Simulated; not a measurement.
## 1T-SnSe2 antidot lattice, bare edges (41 atoms): a reference run and its variants

The cell holds 41 atoms: 15 Sn and 26 Se. Cell: a = 13.198 Å, b = 15.240 Å, c = 15.160 Å, α = 90.0°, β = 90.0°, γ = 90.0°. It derives from SnSe2 (1T-SnSe2). 1T-SnSe2 (a = 3.81 Å), rectangular cell with x along the armchair direction; 2 x 4 cells with a hole of radius 3.5 Å, 12 Å of vacuum; not relaxed, displaced by a Gaussian of 0.02 Å. Vacuum lies along c.

Geometry: as built.

Reference run: Kohn-Sham DFT, PBE, PAW (set soft_2, large core), plane waves, cutoff 420 eV, Γ point, gaussian smearing of 0.05 eV.

| Item | Value |
| --- | --- |
| r.m.s. force component | 0.3428 eV/Å |
| spacing of highest filled and lowest empty level | 0.0978 eV |
| SCF cycles | 19 |
| time | 11 s on 8 threads of Intel Xeon Platinum 8559C (Emerald Rapids), shared host |

Variants, in no order:
A. cutoff 300 eV
B. functional revPBE
C. functional PBEsol
D. cutoff 600 eV

Q: Order the variants from the smallest to the largest r.m.s. change of the forces.

D, A, B, C.

| variant | Δ force, r.m.s. (meV/Å) | share of r.m.s. force (%) |
| --- | --- | --- |
| D. cutoff 600 eV | 1.01 | 0.295 |
| A. cutoff 300 eV | 9.89 | 2.88 |
| B. functional revPBE | 57.8 | 16.9 |
| C. functional PBEsol | 151 | 44.1 |

The main run has no spin polarisation, so any moments at edges, vacancies or dangling bonds can't form in it.

[Hosts, paths, dates, database ids (printed as entryN), source tags and the programs' standing remarks are cut or masked in the printed files.]
